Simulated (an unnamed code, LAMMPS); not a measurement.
# Molecular dynamics of glassy 22BaO-78TiO2 (mol %) (89 atoms), part 2 of 2

How do the atoms of glassy 22BaO-78TiO2 (mol %) (89 atoms) move, and what local order do they keep?

unnamed code; Kohn-Sham DFT, PBE, PAW (set soft_2), plane waves.

The cell: 7 Ba, 25 Ti and 57 O. The quench rate of 100 K/ps far exceeds what a furnace or splat quench reaches. The network of bonds at the start is that of the classical potential that made the cell. Only the Γ point is sampled, in a cell whose shortest periodic width is 11 Å. The levels lack spin–orbit coupling.

So far. Step 3 (Dynamics started at 400 K): Over the second half of 169 fs the temperature averages 474 K with swings of 17 K r.m.s. The conserved energy stays within 0.074 meV/atom, peak to peak. From first frame to last O has the largest mean square displacement, 0.080 Å² at the end; the farthest move is 0.55 Å. The mean temperature of 474 K lies well off the 400 K of the input: without a thermostat, the energy that the start releases heats the cell.

## (4) Local order late in the run

The g(r) is a mean over the second half; what follows it is taken at the last frame.

Density 3.95 g/cm³, 14.49 Å³ an atom.

Mean of 14 frames. g(r), total and by pair (bins of 0.2 Å):

```csv
r (Å),total,O-O,O-Ti,O-Ba,Ti-Ti,Ti-Ba,Ba-Ba
1.60,0.02,0.00,0.06,0.00,0.00,0.00,0.00
1.80,2.36,0.00,6.56,0.00,0.00,0.00,0.00
2.00,1.52,0.00,4.21,0.00,0.00,0.00,0.00
2.20,0.20,0.00,0.56,0.00,0.00,0.00,0.00
2.40,0.18,0.21,0.25,0.04,0.00,0.00,0.00
2.60,0.92,1.64,0.17,1.82,0.00,0.00,0.00
2.80,1.56,2.83,0.27,2.88,0.18,0.00,0.00
3.00,1.30,2.29,0.26,2.56,0.06,0.00,0.00
3.20,0.88,1.18,0.39,1.38,1.36,0.37,0.00
3.40,0.92,0.89,0.44,0.83,3.12,1.52,0.00
3.60,1.11,0.77,0.96,0.91,3.00,2.38,1.58
3.80,1.07,0.78,1.10,0.71,1.39,3.88,0.00
4.00,0.88,0.61,1.08,0.49,0.84,2.75,1.64
4.20,0.89,0.55,1.29,0.65,0.58,1.70,1.50
4.40,1.06,0.69,1.59,1.21,0.47,1.14,0.47
4.60,0.97,0.63,1.52,0.65,0.71,0.86,0.21
4.80,1.04,1.06,1.16,1.10,0.63,0.57,0.90
5.00,1.05,1.25,0.90,1.40,0.65,0.52,0.66
5.20,1.01,1.18,0.79,1.36,0.85,0.64,1.81
```

Bonds by pair of elements; cutoffs follow the first minimum of g(r), held within bounds set by covalent radii, and pairs that aren't listed don't count as bonded:

```csv
pair A-B,cutoff (Å),bonds,mean length (Å),spread (Å),shortest (Å),B about A,A about B
O-Ti,2.64,122,1.94,0.18,1.69,2.14,4.88
O-Ba,3.43,59,2.93,0.234,2.53,1.03,8.43
```

The cutoff for O-Ba falls short of the minimum of g(r), so counts run low and odd coordinations can be artefacts.

How many atoms have how many bonded neighbours:

```csv
element,mean,2,3,4,5,6,7,8,9
Ba,8.43,0,0,0,0,0,1,2,4
O,3.17,7,34,15,1,0,0,0,0
Ti,4.88,0,0,6,16,3,0,0,0
```

Bond angles (no mean is given where the spread exceeds 20°):

```csv
angle,count,mean (°),spread (°)
O-Ti-O,241,-,-
Ba-O-Ti,119,105,16
Ti-O-Ti,75,129,19.7
Ba-O-Ba,15,-,-
```

Bond length by coordination (bonds to H left out):

```csv
element,coordination,atoms,mean bond length (Å)
Ba,7,1,2.98
Ba,8,2,2.91
Ba,9,4,2.93
O,2,7,1.90
O,3,34,2.21
O,4,15,2.40
O,5,1,2.56
Ti,4,6,1.84
Ti,5,16,1.96
Ti,6,3,2.01
```

Rings of the network by King's shortest-path rule, up to 12 atoms, one path for each pair of neighbours; H, halogens, alkali and alkaline-earth atoms are left out, and the last column divides by all other atoms, bonded or not:

```csv
ring size (atoms),rings,per network atom
4,6,0.073
6,15,0.183
8,24,0.293
10,36,0.439
12,27,0.329
```

For some of the pairs, g(r) has its first main peak near 2.9 Å (O-O), 1.9 Å (O-Ti), 2.9 Å (O-Ba), 3.5 Å (Ti-Ti) and 3.9 Å (Ti-Ba). Rings of 10 atoms are the most common (33 % of those counted); sizes run from 4 to 12, where the search stops.

## (5) Single point at the last frame

The last frame is solved once more, with the analyses that the dynamics left out.

Input file input.yaml:

```yaml
crystal:
  lattice:
    - [10.88502, 0.0, 0.0]
    - [0.0, 10.88502, 0.0]
    - [0.0, 0.0, 10.88502]
  atoms:
    - { symbol: Ba, position: [0.15502, 0.12346, 0.88789] }
    - { symbol: Ba, position: [0.54497, 0.38033, 0.19028] }
    - { symbol: Ba, position: [0.25889, 0.77057, 0.41922] }
    - { symbol: Ba, position: [0.58559, 0.68508, 0.42737] }
    - { symbol: Ba, position: [0.74259, 0.06017, 0.72427] }
    - { symbol: Ba, position: [0.0804, 0.44385, 0.71857] }
    - { symbol: Ba, position: [0.96448, 0.93605, 0.2679] }
    - { symbol: Ti, position: [0.52604, 0.06331, 0.41634] }
    - { symbol: Ti, position: [0.30143, 0.47355, 0.40087] }
    - { symbol: Ti, position: [0.60035, 0.76288, 0.83037] }
    - { symbol: Ti, position: [0.41442, 0.96851, 0.68394] }
    - { symbol: Ti, position: [0.76611, 0.65563, 0.12053] }
    - { symbol: Ti, position: [0.35413, 0.40041, 0.92976] }
    - { symbol: Ti, position: [0.24044, 0.7094, 0.77568] }
    - { symbol: Ti, position: [0.44354, 0.67041, 0.12749] }
    - { symbol: Ti, position: [0.12649, 0.67564, 0.0731] }
    - { symbol: Ti, position: [0.97443, 0.8055, 0.62449] }
    - { symbol: Ti, position: [0.79358, 0.56447, 0.6181] }
    - { symbol: Ti, position: [0.82166, 0.15927, 0.03618] }
    - { symbol: Ti, position: [0.6073, 0.95617, 0.19129] }
    - { symbol: Ti, position: [0.28536, 0.92379, 0.10752] }
    - { symbol: Ti, position: [0.07914, 0.33792, 0.11718] }
    - { symbol: Ti, position: [0.49503, 0.11293, 0.94464] }
    - { symbol: Ti, position: [0.03147, 0.12874, 0.55281] }
    - { symbol: Ti, position: [0.47366, 0.50856, 0.66951] }
    - { symbol: Ti, position: [0.70814, 0.43425, 0.87747] }
    - { symbol: Ti, position: [0.33986, 0.2526, 0.62164] }
    - { symbol: Ti, position: [0.00746, 0.63033, 0.34695] }
    - { symbol: Ti, position: [0.65436, 0.32037, 0.53795] }
    - { symbol: Ti, position: [0.86757, 0.28078, 0.32329] }
    - { symbol: Ti, position: [0.25681, 0.17534, 0.32852] }
    - { symbol: Ti, position: [0.89649, 0.84662, 0.94801] }
    - { symbol: O, position: [0.56231, 0.90427, 0.75293] }
    - { symbol: O, position: [0.65506, 0.93391, 0.34219] }
    - { symbol: O, position: [0.10971, 0.52333, 0.1277] }
    - { symbol: O, position: [0.6568, 0.50337, 0.55289] }
    - { symbol: O, position: [0.35401, 0.0401, 0.00163] }
    - { symbol: O, position: [0.31942, 0.85495, 0.75705] }
    - { symbol: O, position: [0.61685, 0.14053, 0.51675] }
    - { symbol: O, position: [0.16055, 0.55657, 0.40457] }
    - { symbol: O, position: [0.32464, 0.34286, 0.308] }
    - { symbol: O, position: [0.33431, 0.56773, 0.73982] }
    - { symbol: O, position: [0.40327, 0.51893, 0.03295] }
    - { symbol: O, position: [0.73856, 0.27124, 0.93917] }
    - { symbol: O, position: [0.46448, 0.85061, 0.1796] }
    - { symbol: O, position: [0.64449, 0.05462, 0.04115] }
    - { symbol: O, position: [0.13145, 0.89427, 0.04021] }
    - { symbol: O, position: [0.99747, 0.75876, 0.45411] }
    - { symbol: O, position: [0.44348, 0.9289, 0.52061] }
    - { symbol: O, position: [0.5147, 0.73068, 0.96457] }
    - { symbol: O, position: [0.6127, 0.6267, 0.19493] }
    - { symbol: O, position: [0.92648, 0.52409, 0.54392] }
    - { symbol: O, position: [0.30822, 0.32343, 0.76524] }
    - { symbol: O, position: [0.44391, 0.26998, 0.99627] }
    - { symbol: O, position: [0.23463, 0.34162, 0.52278] }
    - { symbol: O, position: [0.07897, 0.73517, 0.23231] }
    - { symbol: O, position: [0.98498, 0.37605, 0.25599] }
    - { symbol: O, position: [0.72906, 0.34386, 0.37048] }
    - { symbol: O, position: [0.14601, 0.6587, 0.90008] }
    - { symbol: O, position: [0.90596, 0.03652, 0.97466] }
    - { symbol: O, position: [0.28419, 0.74272, 0.11552] }
    - { symbol: O, position: [0.75399, 0.82436, 0.13896] }
    - { symbol: O, position: [0.85116, 0.63272, 0.27311] }
    - { symbol: O, position: [0.58391, 0.65252, 0.69952] }
    - { symbol: O, position: [0.48863, 0.33674, 0.59748] }
    - { symbol: O, position: [0.39195, 0.16498, 0.44019] }
    - { symbol: O, position: [0.4037, 0.5659, 0.51062] }
    - { symbol: O, position: [0.82386, 0.737, 0.62086] }
    - { symbol: O, position: [0.73997, 0.28838, 0.66375] }
    - { symbol: O, position: [0.2029, 0.35041, 0.98332] }
    - { symbol: O, position: [0.25492, 0.98641, 0.25936] }
    - { symbol: O, position: [0.96424, 0.83862, 0.79578] }
    - { symbol: O, position: [0.95384, 0.26643, 0.03247] }
    - { symbol: O, position: [0.47759, 0.13121, 0.78363] }
    - { symbol: O, position: [0.04008, 0.21101, 0.68711] }
    - { symbol: O, position: [0.13408, 0.70107, 0.64542] }
    - { symbol: O, position: [0.54493, 0.45457, 0.82035] }
    - { symbol: O, position: [0.82807, 0.15669, 0.21466] }
    - { symbol: O, position: [0.97513, 0.97521, 0.60161] }
    - { symbol: O, position: [0.90874, 0.18656, 0.45223] }
    - { symbol: O, position: [0.38361, 0.58857, 0.28296] }
    - { symbol: O, position: [0.2802, 0.09711, 0.65527] }
    - { symbol: O, position: [0.52586, 0.10846, 0.24592] }
    - { symbol: O, position: [0.93617, 0.70846, 0.03743] }
    - { symbol: O, position: [0.72693, 0.51454, 0.02306] }
    - { symbol: O, position: [0.75334, 0.81949, 0.87235] }
    - { symbol: O, position: [0.17345, 0.21686, 0.17411] }
    - { symbol: O, position: [0.83598, 0.49487, 0.77903] }
    - { symbol: O, position: [0.1475, 0.12405, 0.43075] }
kpoints:
  mp_grid: { grid: [1, 1, 1] }
hamiltonian:
  xc: pbe
scf:
  occupations: { method: fixed }
output:
  forces: true
  stress: true
  populations: intrinsic
  dos:
    method: { smearing: { sigma: 0.08 } }
    de: 0.1
    projected: { site_lists: { Ba: [Ba], O: [O], Ti: [Ti] } }
  eigenvalues: true
  write_density: true
  write_potential: true
  volumetric_format: npy
  elf: true
```

The run is started by

```bash
$ dft run input.yaml --threads 4 --pin off --max-ram 8192MiB --backend cpu --events-out ev --progress --plain --runs-dir out
```

Numbers of over 12 decimals in the logs are rounded to 6 here.

Output:

```text
[...]
Crystal: 89 atoms, lattice volume = 1289.697 Å³
Basis set: ecut = 420 eV, 25269 PW (Γ), exchange–correlation on 150×150×150 points (8 copies of the dense FFT grid, shifted against one another)
Bands: 445, of which v1, the nominal top of the filled ones, is band 356 counted from 1 (355 counted from 0)
Symmetry: 1 space group operations
[...]
k-points: 1
[...]
SCF iter   1: F=—  HF=-136601.959343 eV  |F-HF|=—  |Δ(HF+E_count)|=         —  Δρ=4.15e-3  dr2=1.98e-1  ethr=1.77e-3  ⟨swp⟩=5.0  Hψ=1526  notcnv=0  defer=85
[...]
SCF iter  12: F=-136601.945629 eV  HF=-136601.945629 eV  |F-HF|=8.35e-9  |Δ(HF+E_count)|=   8.91e-8  Δρ=1.98e-6  dr2=6.14e-8  ethr=1.40e-11  ⟨swp⟩=17.0  Hψ=3994  notcnv=0
SCF 1 converged in 12 iterations: F = -136601.945629 eV  dr2 = 6.14e-8
[...]
SCF converged after 12 iterations
Free energy (F): -136601.945629 eV
[...]
Internal energy: -136601.945629 eV  (E = F + TS)
E sigma→0 (E₀):  -136601.945629 eV
Fermi energy:    6.401019 eV
[...]
--- Forces (eV/Å), atoms counted from 1 ---
  atom   1  Ba    -0.42681980    -0.19470774    -0.15941714
  atom   2  Ba    -0.06157406    -0.46580958     0.10324813
  atom   3  Ba     0.33640704     0.80408279    -0.11652670
  atom   4  Ba     0.29752399     1.22876855    -0.82895250
  atom   5  Ba     0.39015314     0.15877643    -0.12775714
  atom   6  Ba    -0.05076580     0.12308427    -0.40321389
  atom   7  Ba    -0.25860400     0.33186100    -0.22957837
  atom   8  Ti    -1.47062829    -1.54247578    -1.65949822
  atom   9  Ti     0.14492660     0.32524502     0.79101398
  atom  10  Ti    -0.21324822    -0.64738038    -0.33852951
  atom  11  Ti    -0.68369656     1.48185931    -0.81240891
  atom  12  Ti     0.89153832     1.16564999     2.57475981
  atom  13  Ti    -0.32341862    -1.17598702    -0.50528346
  atom  14  Ti    -0.99337279    -1.49601547    -0.86268562
[...]
atom  88  O     -1.25571554     0.37668643    -0.14969257
  atom  89  O     -0.95173324    -0.66663793     0.11801991
  max |Σ_I F_I| component: 1.11e-4 eV/Å
--- Stress (GPa, compression-positive) ---
        0.601007      -0.930087      -0.324714
       -0.930087      -0.682410       0.936472
       -0.324714       0.936472       0.597241
  P = ⅓ Tr σ = 0.1719 GPa (1.719 kbar)
--- Band table (eV) ---
[...]
--- intrinsic populations: 89 sites ---
  site symbol       q [e]
     0     Ba      8.2200
     1     Ba      8.2249
     2     Ba      8.2195
[...]
88      O      6.6214
  spilling = 0.000000 (of n_electrons = 712.000000)
```

It took 39 s on 4 threads of Arm Neoverse V1, shared host; peak memory 1.9 GiB.

Numbers from this run:

- free energy: -136601.9456 eV
- free energy per atom: -1534.8533 eV/atom
- SCF cycles: 12
- pressure: 0.1719 GPa
- r.m.s. force component: 0.8259 eV/Å
- longest force: 3.873 eV/Å
- Fermi energy: 6.401 eV
- gap (highest filled to lowest empty level): 2.569 eV

Length of the force by element:

```csv
element,coordination,atoms,mean length of the force (eV/Å),spread,least,most
Ba,all,7,0.673,0.372,0.425,1.51
O,all,57,1.20,0.518,0.372,2.69
Ti,all,25,1.61,0.779,0.435,3.87
```

Intrinsic-atomic-orbital charges by element:

```csv
element,coordination,atoms,mean charge (e),spread,least,most
Ba,all,7,1.78,0.0037,1.78,1.79
O,all,57,-0.774,0.0762,-0.969,-0.621
Ti,all,25,1.27,0.0338,1.19,1.34
```

States in the cell by windows of 1 eV, zero at the Fermi level; the larger projections on atomic orbitals stand beside the total:

```csv
from (eV),to (eV),total,O p,Ti d,Ba p
-14,-12,0.0,0.0,0.0,0.0
-12,-11,10.7,0.2,0.1,10.2
-11,-10,31.3,1.0,0.2,29.4
-10,-5,0.0,0.0,0.0,0.0
-5,-4,23.3,16.3,5.4,0.1
-4,-3,102.1,73.7,23.2,0.5
-3,-2,79.4,63.0,12.7,0.4
-2,-1,79.6,68.7,7.7,0.3
-1,0,57.1,52.6,3.1,0.1
0,1,0.5,0.5,0.0,0.0
1,2,0.0,0.0,0.0,0.0
2,3,28.5,2.6,24.7,0.0
3,4,66.2,9.6,52.2,0.0
```

The curve was stored every 0.10 eV, coarse against its broadening of 0.08 eV, so these counts are rough.

With fixed occupations the program's Fermi level is the highest filled level; weight inside the gap is the broadening of levels at its edges.

Between -26 and -14 eV lie 127 more states.

The stored curve holds about 511 of the 712 electrons; the rest, give or take the few that broadening carries across the Fermi level, lie in deeper levels below its range.

The levels nearest the highest filled one (over half full), pooled over k-points and spins:

```csv
level less the highest filled one (eV),occupation
-0.262,2
-0.224,2
-0.168,2
-0.158,2
-0.0858,2
0,2
2.57,0
2.62,0
2.70,0
2.72,0
2.74,0
2.80,0
```

ELF in the ac plane at fractional y = 0.113, with atoms of Ba and Ti and O within 0.2 Å of it. It is the smooth field of the valence electrons, not physical close to the nuclei.

Ten even steps from '0' (0.01) to '9' (0.88), each cell a mean:
```
0169999514773354552564101224763
0499558931331462461111000136752
0697006960000144420000000013430
0599658950014676542001332100000
0148998510016977983037998630000
2111221133114887972169999971001
4541003788621689850289879971002
3442027977861134300159999950002
2221027977873000001113677510000
6663014898741000157752111000004
4264010133111100489997300001116
6653564100246520278798510146523
2237888502689832346897300268862
0278579512799735653454100268874
0269886211378524652000000025552
0036642453123112331000000000110
0001101453000257887410024542100
0000000110000588578620158997410
0001221000001588788510279999620
0012432100000368875200158998520
0002332100000012211122013443200
0000110001222000014776202331000
0000000014665100037998426763111
0013553016886136425888315653442
```
Columns run along a (10.9 Å), rows up along c (10.9 Å). Atoms in or near the plane, at fractional coordinates: Ba at (0.16, 0.89), Ti at (0.50, 0.94), Ti at (0.03, 0.55), O at (0.48, 0.78), O at (0.28, 0.66), O at (0.53, 0.25), O at (0.15, 0.43).

Electrostatic potential energy in the ac plane at fractional y = 0.113, with atoms of Ba and Ti and O within 0.2 Å of it. With pseudopotentials it is smooth inside the atoms' cores, unlike the true potential.

Ten even steps from '0' (-32 eV) to '9' (13 eV), each cell a mean:
```
9875334789987300027899976557899
9741001378987300026899988888999
8730000268998631257899988999999
8741001478999854688888888899999
9875335789999500399886545789999
9998888999999500499863112478999
9999999977999877899862001378999
9899999400489999999874212578999
6568999400489999999987656789987
1025899866899999999998888899873
0003799999999999984259999999861
1125789999999988760028999999873
5564127999975775343369999999887
8882004889864552115799999999999
9996225656888863125899999999999
9999875324789986668999999999999
9999986324789996468999999999999
9999998667899971006999999779999
9999999989999982017999997227999
9999999999999998789999998558999
9999999999999999999999998888999
9999999999999999999999875446899
9999999999999987889768862114799
9988878899988743368778862114799
```
Columns run along a (10.9 Å; values clipped at the 3rd and 97th percentile), rows up along c (10.9 Å). Atoms in or near the plane, at fractional coordinates: Ba at (0.16, 0.89), Ti at (0.50, 0.94), Ti at (0.03, 0.55), O at (0.48, 0.78), O at (0.28, 0.66), O at (0.53, 0.25), O at (0.15, 0.43).

Mean intrinsic-atomic-orbital charges: Ba +1.78, O -0.77, Ti +1.27 e. The largest share in the top eV of filled states is O p (93 % of the projected weight), and in the lowest eV of empty states Ti d (86 % of the projected weight).

A closer look about Ti18, which bears the longest force: 11 atoms, nearest first, numbered in the order of the input, with positions taken from that point.

```csv
atom,x,y,z,distance (Å),bonds,intrinsic-atomic-orbital charge (e),Fx,Fy,Fz (eV/Å)
Ti18,0.00,0.00,0.00,0.00,5,1.19,2.35,0.70,3.00
O52,1.45,-0.44,-0.81,1.71,3,-0.77,0.11,-0.34,-0.93
O36,-1.49,-0.67,-0.71,1.78,4,-0.84,-1.27,-1.61,-1.25
O68,0.33,1.88,0.03,1.91,3,-0.69,-0.72,0.01,-0.20
O88,0.46,-0.76,1.75,1.96,3,-0.79,-1.26,0.38,-0.15
O64,-2.28,0.96,0.89,2.63,4,-0.81,-0.53,0.22,0.21
O69,-0.58,-3.01,0.50,3.10,2,-0.74,0.25,0.25,0.12
Ti29,-1.52,-2.66,-0.87,3.18,5,1.24,0.02,-0.63,-0.11
Ti17,1.97,2.62,0.07,3.28,5,1.29,0.60,-0.53,0.82
Ti26,-0.93,-1.42,2.82,3.29,4,1.31,0.68,-0.98,0.20
Ba4,-2.26,1.31,-2.08,3.34,9,1.79,0.30,1.23,-0.83
```

The column of bonds counts only the pairs O-Ti within 2.64 Å, O-Ba within 3.43 Å; other neighbours, such as metal atoms beside each other in a compound, aren't counted, and periodic images can show an atom twice.

## (6) Summary of results

```json
{
  "mean temperature, second half": "473.7 K",
  "temperature swing, second half": "16.84 K",
  "slope of the conserved energy against time, by least squares": "-0.0109 meV/atom/ps",
  "free energy per atom": "-1534.8533 eV/atom",
  "pressure": "0.1719 GPa",
  "r.m.s. force component": "0.8259 eV/Å",
  "gap (highest filled to lowest empty level)": "2.569 eV",
  "wall time of the 2 DFT runs": "37 min"
}
```

What this shows: Over the second half of 169 fs the temperature averages 474 K with swings of 17 K r.m.s. The conserved energy stays within 0.074 meV/atom, peak to peak. The mean temperature of 474 K lies well off the 400 K of the input: without a thermostat, the energy that the start releases heats the cell. The run spans 0.17 ps, too short for its means to be equilibrium values. Between filled and empty levels lie 2.57 eV (at Γ alone); a semilocal functional tends to put such gaps too low. In a disordered cell it changes from sample to sample, and tail or defect levels can set it.

**Limits.** The pressure of a single frame lacks the kinetic term, about 0.45 GPa here.

[Logs are printed without paths, hosts, clocks, repeated set-up lines and the standing remarks that a program may print on its own settings, such as how far it seeks lower states.]

[Hosts, paths, dates, database ids (printed as entryN), source tags and the programs' standing remarks are cut or masked in the printed files.]
